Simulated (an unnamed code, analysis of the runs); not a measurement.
# linear Sn chain: one bond drawn out, part 2 of 2

Aim: how does the conductance of a linear Sn chain fall as one bond is opened?

unnamed code; DFT PBEsol, plane waves, PAW; relaxation of a chain's period (the session's first sound run).

So far, conductance of the junction (G₀): step 4 (transmission, stretch of the bond -0.2 Å) 2.94; step 5 (stretch of the bond 0.3 Å) 2.83; step 7 (stretch of the bond 0.7 Å) 2.15; step 8 (stretch of the bond 1.2 Å) 1.09.

### Step 9. Transmission, stretch of the bond 1.8 Å

The bond is now opened by 1.8 Å, the other bonds kept.

The cell differs from the one that the last finished run ended in (c 33.546 → 34.146 Å).

input.yaml

```yaml
crystal:
  lattice:
    - [7.5, 0.0, 0.0]
    - [0.0, 7.5, 0.0]
    - [0.0, 0.0, 34.1459303262]
  atoms:
    - { symbol: Sn, position: [0.5, 0.5, 0.0] }
    - { symbol: Sn, position: [0.5, 0.5, 0.078940423] }
    - { symbol: Sn, position: [0.5, 0.5, 0.157880847] }
    - { symbol: Sn, position: [0.5, 0.5, 0.23682127] }
    - { symbol: Sn, position: [0.5, 0.5, 0.315761693] }
    - { symbol: Sn, position: [0.5, 0.5, 0.394702116] }
    - { symbol: Sn, position: [0.5, 0.5, 0.52635746] }
    - { symbol: Sn, position: [0.5, 0.5, 0.605297884] }
    - { symbol: Sn, position: [0.5, 0.5, 0.684238307] }
    - { symbol: Sn, position: [0.5, 0.5, 0.76317873] }
    - { symbol: Sn, position: [0.5, 0.5, 0.842119153] }
    - { symbol: Sn, position: [0.5, 0.5, 0.921059577] }
kpoints:
  mp_grid: { grid: [1, 1, 4] }
scf:
  occupations: { method: fermi_dirac, width: 0.05 }
hamiltonian:
  xc: pbesol
output:
  transmission:
    e_range: [-2, 2]
    de: 0.035
    kmesh: [1, 1]
    reduced_basis: true
    leads: [[11, 0]]
  dos: { projected: true, e_range: [-4, 3] }
  write_potential: true
  write_density: true
  volumetric_format: npy
  elf: true
```

Command:

```sh
$ dft run input.yaml --threads 4 --pin off --max-ram 8192MiB --backend cpu --events-out ev --progress --plain --runs-dir out
```

Wall time 40 s (4 threads of Arm Neoverse V1, shared host); peak memory 3.1 GiB; 2.5 min of CPU time.

The conductance is 0.362 G₀, with 3 channels a spin open in the lead. The conductance is 0.33 times that of the last run that gave one. The lead's Hamiltonian steps by 12.3 meV, which the program lets pass, though it counts in the error estimate.

### Step 10. Conductance and thermopower from T(E)

This step: Landauer integrals over the computed T(E), interpolated linearly between its energies (analysis of the runs above).

Numbers from this step:

* conductance at 300 K, interpolated from T(E): 0.3615 G₀
* thermopower at 300 K: -2.380 μV/K
* Lorenz number over L0: 0.9848

T(E) held rigid; rough near sharp steps of T(E). Conductance at 300 K against shift of the leads' level:

```csv
shift of the leads' level (eV),conductance at 300 K (G₀)
-1.6,0.107
-1.4,0.116
-1.2,0.125
-1.0,0.136
-0.8,0.154
-0.6,0.188
-0.4,0.236
-0.2,0.308
0.0,0.361
0.2,0.362
0.4,0.349
0.6,0.346
0.8,0.354
1.0,0.367
1.2,0.386
1.4,0.409
1.6,0.436
```

T(E) held rigid; rough near sharp steps of T(E). Table of thermopower at 300 K by shift of the leads' level:

```csv
shift of the leads' level (eV),thermopower at 300 K (μV/K)
-1.65,-2.62
-1.55,-2.70
-1.45,-2.80
-1.40,-2.85
-1.30,-2.94
-1.20,-3.02
-1.10,-3.09
-1.05,-3.12
-0.95,-3.39
-0.85,-5.56
-0.75,-7.23
-0.65,-7.28
-0.60,-7.43
-0.50,-8.31
-0.40,-9.54
-0.30,-10.1
-0.20,-8.82
-0.15,-7.48
-0.05,-4.06
0.05,-0.941
0.15,0.897
0.20,1.30
0.30,1.37
0.40,0.894
0.50,0.276
0.60,-0.300
0.65,-0.549
0.75,-0.966
0.85,-1.28
0.95,-1.53
1.05,-1.72
1.10,-1.80
1.20,-1.95
1.30,-2.09
1.40,-2.22
1.45,-2.28
1.55,-2.40
1.65,-2.50
```

The two levels move by half the bias each and T(E) is held rigid. Table of current from the zero-bias T(E) by bias:

```csv
bias (V),current from the zero-bias T(E) (μA)
0.000,0
0.100,2.80
0.200,5.56
0.300,8.27
0.400,10.9
0.500,13.5
0.600,15.9
0.700,18.3
0.800,20.6
0.900,22.8
1.000,25.0
1.100,27.1
1.200,29.2
1.300,31.3
1.400,33.3
1.500,35.3
1.600,37.3
1.700,39.2
1.800,41.2
1.900,43.1
2.000,45.1
```

The thermopower is -2.38 μV/K. The Lorenz ratio is 0.98, where the Wiedemann-Franz law gives 1. Moving the level by up to 0.1 eV either way gives -5.8 to 0.16 μV/K.

### Step 11. Transmission, stretch of the bond 2.5 Å

This step: DFT PBEsol, plane waves, PAW; transmission of a junction in a chain (unnamed code).

The bond is now opened by 2.5 Å, the other bonds kept.

The cell differs from the one that the last finished run ended in (c 34.146 → 34.846 Å).

input.yaml

```yaml
crystal:
  lattice:
    - [7.5, 0.0, 0.0]
    - [0.0, 7.5, 0.0]
    - [0.0, 0.0, 34.8459303262]
  atoms:
    - { symbol: Sn, position: [0.5, 0.5, 0.0] }
    - { symbol: Sn, position: [0.5, 0.5, 0.077354634] }
    - { symbol: Sn, position: [0.5, 0.5, 0.154709268] }
    - { symbol: Sn, position: [0.5, 0.5, 0.232063903] }
    - { symbol: Sn, position: [0.5, 0.5, 0.309418537] }
    - { symbol: Sn, position: [0.5, 0.5, 0.386773171] }
    - { symbol: Sn, position: [0.5, 0.5, 0.535872195] }
    - { symbol: Sn, position: [0.5, 0.5, 0.613226829] }
    - { symbol: Sn, position: [0.5, 0.5, 0.690581463] }
    - { symbol: Sn, position: [0.5, 0.5, 0.767936097] }
    - { symbol: Sn, position: [0.5, 0.5, 0.845290732] }
    - { symbol: Sn, position: [0.5, 0.5, 0.922645366] }
kpoints:
  mp_grid: { grid: [1, 1, 4] }
scf:
  occupations: { method: fermi_dirac, width: 0.05 }
hamiltonian:
  xc: pbesol
output:
  transmission:
    e_range: [-2, 2]
    de: 0.035
    kmesh: [1, 1]
    reduced_basis: true
    leads: [[11, 0]]
  dos: { projected: true, e_range: [-4, 3] }
  write_potential: true
  write_density: true
  volumetric_format: npy
```

The job ended after 41 s (4 threads; peak memory 3.1 GiB).

The conductance is 0.0830 G₀, with 3 channels a spin open in the lead. The conductance is 0.23 times that of the last run that gave one. The lead's Hamiltonian steps by 12.6 meV, which the program lets pass, though it counts in the error estimate.

### Step 12. The open system, stretch of the bond 3.3 Å

The bond is now opened by 3.3 Å, the other bonds kept.

The cell differs from the one that the last finished run ended in (c 34.846 → 35.646 Å).

input.yaml, the sections that differ from step 11:

```yaml
crystal:
  lattice:
    - [7.5, 0.0, 0.0]
    - [0.0, 7.5, 0.0]
    - [0.0, 0.0, 35.6459303262]
  atoms:
    - { symbol: Sn, position: [0.5, 0.5, 0.0] }
    - { symbol: Sn, position: [0.5, 0.5, 0.075618568] }
    - { symbol: Sn, position: [0.5, 0.5, 0.151237135] }
    - { symbol: Sn, position: [0.5, 0.5, 0.226855703] }
    - { symbol: Sn, position: [0.5, 0.5, 0.302474271] }
    - { symbol: Sn, position: [0.5, 0.5, 0.378092838] }
    - { symbol: Sn, position: [0.5, 0.5, 0.546288594] }
    - { symbol: Sn, position: [0.5, 0.5, 0.621907162] }
    - { symbol: Sn, position: [0.5, 0.5, 0.697525729] }
    - { symbol: Sn, position: [0.5, 0.5, 0.773144297] }
    - { symbol: Sn, position: [0.5, 0.5, 0.848762865] }
    - { symbol: Sn, position: [0.5, 0.5, 0.924381432] }
# kpoints, scf, hamiltonian, output: as in step 11
```

Wall time 52 s (4 threads); peak memory 3.2 GiB.

The conductance is 0.0144 G₀, with 3 channels a spin open in the lead. The conductance is 0.17 times that of the last run that gave one. The lead's Hamiltonian steps by 12.8 meV, which the program lets pass, though it counts in the error estimate.

### Step 13. Transmission, stretch of the bond 4.2 Å

The bond is now opened by 4.2 Å, the other bonds kept.

The cell differs from the one that the last finished run ended in (c 35.646 → 36.546 Å).

input.yaml, the sections that differ from step 12:

```yaml
crystal:
  lattice:
    - [7.5, 0.0, 0.0]
    - [0.0, 7.5, 0.0]
    - [0.0, 0.0, 36.5459303262]
  atoms:
    - { symbol: Sn, position: [0.5, 0.5, 0.0] }
    - { symbol: Sn, position: [0.5, 0.5, 0.073756344] }
    - { symbol: Sn, position: [0.5, 0.5, 0.147512687] }
    - { symbol: Sn, position: [0.5, 0.5, 0.221269031] }
    - { symbol: Sn, position: [0.5, 0.5, 0.295025374] }
    - { symbol: Sn, position: [0.5, 0.5, 0.368781718] }
    - { symbol: Sn, position: [0.5, 0.5, 0.557461938] }
    - { symbol: Sn, position: [0.5, 0.5, 0.631218282] }
    - { symbol: Sn, position: [0.5, 0.5, 0.704974626] }
    - { symbol: Sn, position: [0.5, 0.5, 0.778730969] }
    - { symbol: Sn, position: [0.5, 0.5, 0.852487313] }
    - { symbol: Sn, position: [0.5, 0.5, 0.926243656] }
# kpoints, scf, hamiltonian, output: as in step 12
```

The job ended after 50 s (4 threads; peak memory 3.3 GiB).

The conductance is 0.00206 G₀, with 3 channels a spin open in the lead. The conductance is 0.14 times that of the last run that gave one. The lead's Hamiltonian steps by 12.9 meV, which the program lets pass, though it counts in the error estimate.

### Step 14. Comparing the runs

Times are for 4 threads of Arm Neoverse V1, shared host. The series side by side:

```csv
no.,stretch of the bond (Å),conductance at 300 K (G₀),time,memory (GiB)
1,-0.2,2.938,46 s,2.9
2,0.3,2.834,45 s,3.0
3,0.7,2.145,60 s,3.0
4,1.2,1.094,39 s,3.0
5,1.8,0.3616,40 s,3.1
6,2.5,0.08302,41 s,3.1
7,3.3,0.01443,52 s,3.2
8,4.2,0.002059,50 s,3.3
```

The runs together. Transmission against energy, zero at the Fermi level:

```csv
energy (eV),-0.2,0.3,1.2,1.8,3.3,4.2
-2.000,0.981,0.944,0.333,0.0934,0.00217,2.2e-4
-1.790,0.981,0.945,0.345,0.100,0.00252,2.6e-4
-1.615,0.981,0.946,0.356,0.107,0.00286,3.1e-4
-1.405,0.981,0.947,0.370,0.116,0.00335,3.8e-4
-1.195,0.981,0.949,0.386,0.126,0.00397,4.7e-4
-0.985,0.982,0.950,0.404,0.137,0.00473,5.8e-4
-0.810,2.31,1.79,0.447,0.152,0.00556,7.1e-4
-0.600,2.79,2.49,0.578,0.187,0.00703,9.3e-4
-0.390,2.88,2.69,0.752,0.238,0.00904,0.00122
-0.215,2.92,2.79,0.947,0.303,0.0115,0.00157
-0.005,2.94,2.84,1.10,0.363,0.0144,0.00205
0.205,2.93,2.82,1.07,0.362,0.0163,0.00249
0.415,2.92,2.78,0.980,0.348,0.0182,0.00300
0.590,2.90,2.75,0.935,0.346,0.0203,0.00356
0.800,2.89,2.72,0.916,0.353,0.0235,0.00442
1.010,2.88,2.72,0.922,0.368,0.0276,0.00556
1.185,2.88,2.72,0.938,0.384,0.0318,0.00680
1.395,2.88,2.72,0.966,0.408,0.0380,0.00879
1.605,2.89,2.73,1.00,0.436,0.0461,0.0116
1.815,2.89,2.74,1.04,0.469,0.0567,0.0155
```

### Step 15. The trend

This step: exponential fit of the tunnelling conductance (analysis of the runs above).

A straight line through the logarithm tests for exponential decay.

Conductance of the junction against stretch of one bond:

```csv
stretch of one bond (Å),conductance of the junction (G₀)
1.800,0.362
2.500,0.0830
3.300,0.0144
4.200,0.00206
```

Least-squares line through the logarithm of the conductance of the junction (ln values against stretch of one bond). The fit:

```csv
slope,intercept,r.m.s. residual,points
-2.157,2.882,0.01423,4
```

By hand, from the two widest gaps: β = ln(0.0144 / 0.00206) / 0.9 Å = 2.16 per Å. With G ∝ exp(−2κd), κ = 1.082 Å⁻¹, and a flat barrier of ħ²κ²/2m = 3.81 eV·Å² × κ² = 4.46 eV would give it.

### Step 16. A repeat with changed settings: output.transmission.temperature = 200.0

This step: DFT PBEsol, plane waves, PAW; transmission of a junction in a chain; changed: output.transmission.temperature = 200.0 (unnamed code).

The atoms of the transmission run (1.2 Å) are kept and the input is varied, to see whether the result depends on it.

input.yaml

```yaml
crystal:
  lattice:
    - [7.5, 0.0, 0.0]
    - [0.0, 7.5, 0.0]
    - [0.0, 0.0, 33.5459303262]
  atoms:
    - { symbol: Sn, position: [0.5, 0.5, 0.0] }
    - { symbol: Sn, position: [0.5, 0.5, 0.080352346] }
    - { symbol: Sn, position: [0.5, 0.5, 0.160704692] }
    - { symbol: Sn, position: [0.5, 0.5, 0.241057037] }
    - { symbol: Sn, position: [0.5, 0.5, 0.321409383] }
    - { symbol: Sn, position: [0.5, 0.5, 0.401761729] }
    - { symbol: Sn, position: [0.5, 0.5, 0.517885925] }
    - { symbol: Sn, position: [0.5, 0.5, 0.598238271] }
    - { symbol: Sn, position: [0.5, 0.5, 0.678590617] }
    - { symbol: Sn, position: [0.5, 0.5, 0.758942963] }
    - { symbol: Sn, position: [0.5, 0.5, 0.839295308] }
    - { symbol: Sn, position: [0.5, 0.5, 0.919647654] }
kpoints:
  mp_grid: { grid: [1, 1, 4] }
scf:
  occupations: { method: fermi_dirac, width: 0.05 }
hamiltonian:
  xc: pbesol
output:
  transmission:
    e_range: [-2, 2]
    de: 0.035
    kmesh: [1, 1]
    reduced_basis: true
    leads: [[11, 0]]
    temperature: 200.0
  dos: { projected: true, e_range: [-4, 3] }
  write_potential: true
  write_density: true
  volumetric_format: npy
```

Run time: 48 s. Hardware: 4 threads; peak memory 3 GiB.

This step gave:

| Item | Value |
| --- | --- |
| energy at zero smearing | -71377.8447 eV |
| transmission at the energy nearest the Fermi level, one spin | 1.098 |
| step of the lead's Hamiltonian | 13.1 meV |

Transmission, one spin against energy, zero at the Fermi level:

```csv
energy (eV),"transmission, one spin"
-2.000,0.333
-1.895,0.339
-1.790,0.345
-1.685,0.351
-1.615,0.356
-1.510,0.363
-1.405,0.370
-1.300,0.378
-1.195,0.386
-1.090,0.395
-0.985,0.404
-0.915,0.410
-0.810,0.447
-0.705,0.510
-0.600,0.578
-0.495,0.656
-0.390,0.752
-0.285,0.867
-0.215,0.947
-0.110,1.05
-0.005,1.10
0.030,1.10
0.100,1.10
0.205,1.07
0.310,1.02
0.415,0.980
0.485,0.958
0.590,0.935
0.695,0.921
0.800,0.916
0.905,0.916
1.010,0.922
1.115,0.930
1.185,0.938
1.290,0.951
1.395,0.966
1.500,0.983
1.605,1.00
1.710,1.02
1.815,1.04
1.885,1.05
```

It took 48 s against 39 s for the run it varies; the program gives no conductance for this window, step and temperature, so that result is lost.

The transmission at the energy nearest the Fermi level, one spin, channels at the energy nearest the Fermi level, one spin and step of the lead's Hamiltonian stay within 0.2 % plus 0.001 of the run it varies.

### Step 17. Results

```json
{
 "conductance, bond stretched by -0.2 Å": "2.94 G₀",
 "conductance, bond stretched by 0.3 Å": "2.83 G₀",
 "conductance, bond stretched by 0.7 Å": "2.15 G₀",
 "conductance, bond stretched by 1.2 Å": "1.09 G₀",
 "conductance, bond stretched by 1.8 Å": "0.362 G₀",
 "conductance, bond stretched by 2.5 Å": "0.0830 G₀",
 "conductance, bond stretched by 3.3 Å": "0.0144 G₀",
 "conductance, bond stretched by 4.2 Å": "0.00206 G₀",
 "mean slope of −ln G over the 4 widest gaps": "2.16 per Å, one decade in 1.07 Å"
}
```

In words: The conductance falls from 2.94 G₀ to 0.00206 G₀ as the bond goes from -0.2 to 4.2 Å of stretch. The fit over the 4 widest gaps begins near contact or bends, so its slope of 2.16 per Å is a mean and no vacuum decay constant. The other bonds were kept at the relaxed length, so the jump to contact of a real chain is absent. Transport is coherent and elastic here: the atoms are frozen, so scattering by vibrations plays no part. The lead's cell of one atom keeps the chain straight and evenly spaced; a zigzag or dimerised form may lie lower.

[Logs are printed without paths, hosts, clocks, repeated set-up lines and the standing remarks that a program may print on its own settings, such as how far it seeks lower states.]

[Hosts, paths, dates, database ids (printed as entryN), source tags and the programs' standing remarks are cut or masked in the printed files.]
